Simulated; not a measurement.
# Simulated STM of Nb(100)-c(2x2)-Cu surface alloy, part 3 of 3

Aim: Tersoff-Hamann images and vacuum spectra of Nb(100)-c(2x2)-Cu surface alloy.

Plane-wave DFT, PBE, built-in PAW (the session's first sound run).

So far, work function, upper face (eV): step 2 (relaxing the slab) 3.78; step 3 (band densities for the images) 3.76.

**4. The same run with other settings**

Level of this step: plane-wave DFT, PBE, built-in PAW; Tersoff-Hamann images.

A run with a changed input: it repeats the earlier run that gave the images with kpoints.mp_grid.grid from [14, 14, 1] to [3, 3, 1]; its output block differs too.

input.yaml

```yaml
crystal:
  lattice:
    - [4.6669047558, 0.0, 0.0]
    - [0.0, 4.6669047558, 0.0]
    - [0.0, 0.0, 23.9]
  atoms:
    - { symbol: Nb, position: [0.0, 0.0, 0.3556485356] }
    - { symbol: Nb, position: [0.5, 0.5, 0.3556485356] }
    - { symbol: Nb, position: [0.0, 0.5, 0.4246861925] }
    - { symbol: Nb, position: [0.5, 0.0, 0.4246861925] }
    - { symbol: Nb, position: [0.0, 0.0, 0.495089458] }
    - { symbol: Nb, position: [0.5, 0.5, 0.4900808741] }
    - { symbol: Nb, position: [0.0, 0.5, 0.5639274638] }
    - { symbol: Nb, position: [0.5, 0.0, 0.5639274638] }
    - { symbol: Nb, position: [0.0, 0.0, 0.6232753208] }
    - { symbol: Cu, position: [0.5, 0.5, 0.61777495] }
kpoints:
  mp_grid: { grid: [3, 3, 1] }
hamiltonian:
  xc: pbe
scf:
  occupations: { method: fermi_dirac, width: 0.05 }
  convergence: { dr2_threshold: 1.0e-09 }
  n_extra_bands: 22
efield:
  axis: 3
  dipole_correction: true
  ramp_position: 0.97
  ramp_width: 0.06
output:
  band_densities: [{ e_range: [-1.0, 0] }, { e_range: [0, 1.0] }]
  write_potential: true
  write_density: true
  volumetric_format: npy
```

The run is started by

```
dft run input.yaml --threads 4 --pin off --max-ram 6144MiB --backend cpu --events-out ev --progress --plain --runs-dir out
```

Numbers of over 12 decimals in the logs are rounded to 6 here.

What it wrote:

```text
[...]
Crystal: 10 atoms, lattice volume = 520.542 Å³
Basis set: ecut = 420 eV, 10111 PW (Γ)
Bands: 90, of which v1, the nominal top of the filled ones, is band 68 counted from 1 (67 counted from 0)
Symmetry: 8 space group operations
[...]
k-points: 3 of 9
[...]
SCF iter   1: F=—  HF=-47589.696806 eV  |F-HF|=—  |Δ(HF+E_count)|=         —  Δρ=1.07e-2  dr2=1.49e1  ethr=1.77e-3  p=0.016 e·Å  D=5.61e-3 V/Å  ΔV_dip=-0.13 eV  dr2_dipole=5.89e0  V_vac-E_F(+/−)=3.96/4.10 eV  ⟨swp⟩=9.0  Hψ=1202  notcnv=0  defer=8
[...]
SCF iter  15: F=-47589.382851 eV  HF=-47589.382851 eV  |F-HF|=1.32e-9  |Δ(HF+E_count)|=   2.85e-9  Δρ=1.42e-7  dr2=1.84e-10  ethr=1.00e-12  p=-0.035 e·Å  D=-1.21e-2 V/Å  ΔV_dip=0.29 eV  dr2_dipole=1.16e-12  V_vac-E_F(+/−)=3.96/3.67 eV  ⟨swp⟩=12.3  Hψ=1017  notcnv=0
SCF 1 converged in 15 iterations: F = -47589.382851 eV  dr2 = 1.84e-10
[...]
SCF converged after 15 iterations
Free energy (F): -47589.382851 eV
[...]
Internal energy: -47589.225111 eV  (E = F + TS)
E sigma→0 (E₀):  -47589.303981 eV
Entropy (-TS):   -0.157740 eV (-15.774 meV/atom)
Fermi energy:    3.540240 eV
Dipole field:    D = -0.012137 V/Å  (p = -0.034916 e·Å, saw-weighted, corrected)
Work function:   Φ+ = 3.9640 eV   Φ− = 3.6739 eV
[...]
--- Band table (eV) ---
  k-point 0: bands = [... 64 lower, 3.5589, 3.6561, 3.6561, 3.8851, 3.8851, 4.0965, 4.1040, 4.1040, ... 18 higher]
  k-point 1: bands = [... 64 lower, 2.8677, 3.0766, 3.2367, 3.3019, 3.3171, 3.5372, 3.6645, 3.8914, ... 18 higher]
  k-point 2: bands = [... 64 lower, 3.2174, 3.4337, 3.4827, 3.5594, 3.6028, 3.8423, 4.0070, 4.2267, ... 18 higher]
--- Band densities, each state counted as filled ---
  window                                       electrons  max residual (eV)  cut levels
  e_range: [-1, 0]                             12.444444             2.8e-6           0
  e_range: [0, 1]                              12.444444             9.8e-5           0
```

Elapsed: 10 s, on 4 threads of Arm Neoverse N1, shared host; peak memory 0.9 GiB.

```tsv
quantity	this run	earlier run	difference
work function, upper face (eV)	3.964	3.758	0.21
work function, lower face (eV)	3.674	3.720	-0.046
dipole along the normal (e·Å)	-0.03492	-0.004644	-0.030
decay constant at -1 V (Å⁻¹)	1.144	1.147	-0.0028
corrugation at -1 V, setpoint from 2.5 Å (Å)	0.2039	0.3044	-0.10
decay constant at +1 V (Å⁻¹)	0.9755	0.9056	0.070
corrugation at +1 V, setpoint from 2.5 Å (Å)	0.5331	0.1724	0.36
```

What moves beyond 0.01 in its unit (for the dipole 0.5 % and 5e-5 e·Å, for corrugations under 0.1 Å a tenth of their size): dipole along the normal (-0.0303 e·Å), corrugation at +1 V, setpoint from 2.5 Å (+0.361 Å), work function, upper face (+0.206 eV), corrugation at -1 V, setpoint from 2.5 Å (-0.101 Å) and decay constant at +1 V (+0.0699 Å⁻¹), among others.

The change shows in the results, which are not taken further.

**5. The same run with other settings**

Another changed input: it repeats the earlier run that gave the images with scf.algorithm to density_mixing, basis.xc_grid to 2 and kpoints.mp_grid.grid from [14, 14, 1] to [18, 18, 1]; its output block differs too.

input.yaml: that of step 4 with these lines changed.

```diff
@@ -17,3 +17,3 @@
 kpoints:
-  mp_grid: { grid: [3, 3, 1] }
+  mp_grid: { grid: [18, 18, 1] }
 hamiltonian:
@@ -24,2 +24,3 @@
   n_extra_bands: 22
+  algorithm: density_mixing
 efield:
@@ -34 +35,3 @@
   volumetric_format: npy
+basis:
+  xc_grid: 2
```

What it wrote:

```text
[...]
Crystal: 10 atoms, lattice volume = 520.542 Å³
Basis set: ecut = 420 eV, 10111 PW (Γ), exchange–correlation on 64×64×320 points (8 copies of the dense FFT grid, shifted against one another)
Bands: 90, of which v1, the nominal top of the filled ones, is band 68 counted from 1 (67 counted from 0)
Symmetry: 8 space group operations
[...]
k-points: 55 of 324
[...]
SCF iter   1: F=—  HF=-47589.561309 eV  |F-HF|=—  |Δ(HF+E_count)|=         —  Δρ=1.01e-2  dr2=1.24e1  ethr=1.77e-3  p=0.016 e·Å  D=5.61e-3 V/Å  ΔV_dip=-0.13 eV  dr2_dipole=4.35e0  V_vac-E_F(+/−)=3.93/4.07 eV  ⟨swp⟩=8.7  Hψ=21886  notcnv=0  defer=240
[...]
SCF iter  12: F=-47589.338010 eV  HF=-47589.338010 eV  |F-HF|=7.28e-11  |Δ(HF+E_count)|=   5.82e-9  Δρ=4.18e-7  dr2=8.11e-10  ethr=1.00e-12  p=-0.005 e·Å  D=-1.63e-3 V/Å  ΔV_dip=0.04 eV  dr2_dipole=4.18e-13  V_vac-E_F(+/−)=3.76/3.72 eV  ⟨swp⟩=12.7  Hψ=18713  notcnv=0
SCF 1 converged in 12 iterations: F = -47589.338010 eV  dr2 = 8.11e-10
[...]
SCF converged after 12 iterations
Free energy (F): -47589.338010 eV
[...]
Internal energy: -47589.217155 eV  (E = F + TS)
E sigma→0 (E₀):  -47589.277583 eV
Entropy (-TS):   -0.120855 eV (-12.086 meV/atom)
Fermi energy:    3.605522 eV
Dipole field:    D = -0.001630 V/Å  (p = -0.004689 e·Å, saw-weighted, corrected)
Work function:   Φ+ = 3.7585 eV   Φ− = 3.7195 eV
[...]
--- Band table (eV; the first three rows and the last of 55) ---
  k-point 0: bands = [... 64 lower, 3.6635, 3.7503, 3.7503, 3.8798, 3.8798, 4.1453, 4.1453, 4.1844, ... 18 higher]
  k-point 1: bands = [... 64 lower, 3.6299, 3.7451, 3.7700, 3.8091, 3.8603, 4.0201, 4.1012, 4.3649, ... 18 higher]
  k-point 2: bands = [... 64 lower, 3.5020, 3.6829, 3.6926, 3.8087, 3.8266, 3.9312, 3.9877, 4.5204, ... 18 higher]
  k-point 54: bands = [... 64 lower, 3.1464, 3.2555, 3.6616, 3.8102, 3.8102, 3.9104, 4.3565, 4.3565, ... 18 higher]
--- Band densities, each state counted as filled ---
  window                                       electrons  max residual (eV)  cut levels
  e_range: [-1, 0]                             13.351852             4.9e-6           0
  e_range: [0, 1]                              11.913580             4.5e-4           0
```

The job ended after 2.9 min (4 threads; peak memory 3 GiB).

This step gave:

```yaml
energy_at_zero_smearing: -47589.2776 eV
work_function_lower_face: 3.719 eV
dipole_along_the_normal: -0.004689 e·Å
decay_constant_at_minus_1_v: 1.149 Å⁻¹
decay_constant_at_plus_1_v: 0.9153 Å⁻¹
step_between_the_vacuum_levels: 0.03896 eV
```

Tip height over the top atom over a1 and a2. Constant current at the density 9.743e-04 e/Å^3, sample bias -1 V.

Values in Å, 16 rows by 16 columns:
```
2.69 2.69 2.66 2.62 2.57 2.52 2.48 2.45 2.44 2.45 2.48 2.52 2.57 2.62 2.66 2.69
2.67 2.66 2.63 2.59 2.54 2.50 2.46 2.43 2.42 2.43 2.46 2.50 2.54 2.59 2.63 2.66
2.63 2.62 2.59 2.55 2.51 2.47 2.43 2.41 2.41 2.41 2.43 2.47 2.51 2.55 2.59 2.62
2.58 2.57 2.54 2.51 2.47 2.44 2.41 2.40 2.39 2.40 2.41 2.44 2.47 2.51 2.54 2.57
2.53 2.52 2.50 2.47 2.44 2.41 2.40 2.39 2.39 2.39 2.40 2.41 2.44 2.47 2.50 2.52
2.48 2.48 2.46 2.43 2.41 2.40 2.39 2.39 2.39 2.39 2.39 2.40 2.41 2.43 2.46 2.48
2.46 2.45 2.43 2.41 2.40 2.39 2.39 2.39 2.40 2.39 2.39 2.39 2.40 2.41 2.43 2.45
2.44 2.44 2.42 2.41 2.39 2.39 2.39 2.40 2.40 2.40 2.39 2.39 2.39 2.41 2.42 2.44
2.46 2.45 2.43 2.41 2.40 2.39 2.39 2.39 2.40 2.39 2.39 2.39 2.40 2.41 2.43 2.45
2.48 2.48 2.46 2.43 2.41 2.40 2.39 2.39 2.39 2.39 2.39 2.40 2.41 2.43 2.46 2.48
2.53 2.52 2.50 2.47 2.44 2.41 2.40 2.39 2.39 2.39 2.40 2.41 2.44 2.47 2.50 2.52
2.58 2.57 2.54 2.51 2.47 2.44 2.41 2.40 2.39 2.40 2.41 2.44 2.47 2.51 2.54 2.57
2.63 2.62 2.59 2.55 2.51 2.47 2.43 2.41 2.41 2.41 2.43 2.47 2.51 2.55 2.59 2.62
2.67 2.66 2.63 2.59 2.54 2.50 2.46 2.43 2.42 2.43 2.46 2.50 2.54 2.59 2.63 2.66
2.69 2.69 2.66 2.62 2.57 2.52 2.48 2.45 2.44 2.45 2.48 2.52 2.57 2.62 2.66 2.69
2.70 2.69 2.67 2.63 2.58 2.53 2.48 2.46 2.44 2.46 2.48 2.53 2.58 2.63 2.67 2.69
```
Columns: a1 from 0 to 0.938; rows upwards: a2 from 0 to 0.938.

Tip height over the top atom over a1 and a2. Constant current at the density 1.565e-03 e/Å^3, sample bias +1 V.

Ten even steps from '0' (2.43 Å) to '9' (2.61 Å):
```
4443321000123344
4443321111123344
3333333333333333
3333344454443333
2223456666654322
1113467888764311
0013468999864310
0013568999865310
0013468999864310
1113467888764311
2223456666654322
3333344454443333
3333333333333333
4443321111123344
4443321000123344
4443321000123344
```
Columns: a1 from 0 to 0.938; rows upwards: a2 from 0 to 0.938.

```tsv
quantity	this run	earlier run	difference
work function, upper face (eV)	3.758	3.758	5.8e-5
work function, lower face (eV)	3.719	3.720	-3.2e-4
dipole along the normal (e·Å)	-0.004689	-0.004644	-4.6e-5
decay constant at -1 V (Å⁻¹)	1.149	1.147	0.0022
corrugation at -1 V, setpoint from 2.5 Å (Å)	0.3138	0.3044	0.0094
decay constant at +1 V (Å⁻¹)	0.9153	0.9056	0.0097
corrugation at +1 V, setpoint from 2.5 Å (Å)	0.1839	0.1724	0.011
```

What moves beyond 0.01 in its unit (for the dipole 0.5 % and 5e-5 e·Å, for corrugations under 0.1 Å a tenth of their size): corrugation at +1 V, setpoint from 2.5 Å (+0.0114 Å).

**6. Results**

* work function: 3.76 eV
* filled states, sample bias -0.3 V, setpoint the mean density at 2.5 Å: corrugation 0.35 Å, highest over Cu
* filled states, sample bias -0.3 V, setpoint the mean density at 4 Å: corrugation 0.39 Å, highest over Cu
* filled states, sample bias -1 V, setpoint the mean density at 2.5 Å: corrugation 0.30 Å, highest over Nb
* filled states, sample bias -1 V, setpoint the mean density at 4 Å: corrugation 0.14 Å, highest over Nb
* filled states, sample bias -2 V, setpoint the mean density at 2.5 Å: corrugation 0.19 Å, highest over Nb
* filled states, sample bias -2 V, setpoint the mean density at 4 Å: corrugation 0.080 Å, highest over Nb
* empty states, sample bias +0.3 V, setpoint the mean density at 2.5 Å: corrugation 0.30 Å, highest over Cu
* empty states, sample bias +0.3 V, setpoint the mean density at 4 Å: corrugation 0.43 Å, highest over Cu
* empty states, sample bias +1 V, setpoint the mean density at 2.5 Å: corrugation 0.17 Å, highest over Cu
* empty states, sample bias +1 V, setpoint the mean density at 4 Å: corrugation 0.10 Å, highest over Cu
* empty states, sample bias +2 V, setpoint the mean density at 2.5 Å: corrugation 0.86 Å, highest over Nb
* empty states, sample bias +2 V, setpoint the mean density at 4 Å: corrugation 0.54 Å, highest over Nb

What this shows: The bright spots lie over Cu or, by bias and height, over Nb in the filled states and over Cu or, by bias and height, over Nb in the empty states, with corrugations from 0.080 to 0.86 Å. Between 3 and 5 Å the density falls as exp(−2κz) with κ from 0.80 to 1.15 Å⁻¹, so the current drops by a factor of 5.0 to 9.9 per ångström. The Tersoff-Hamann model takes an s-wave tip and leaves out forces between tip and sample. Images nearer than 3 Å are at the edge of what it can describe. The in-plane cell was held at the value typed in, not relaxed. Spin-orbit coupling is left out.

[Logs are printed without paths, hosts, clocks, repeated set-up lines and the standing remarks that a program may print on its own settings, such as how far it seeks lower states.]

[Hosts, paths, dates, database ids (printed as entryN), source tags and the programs' standing remarks are cut or masked in the printed files.]
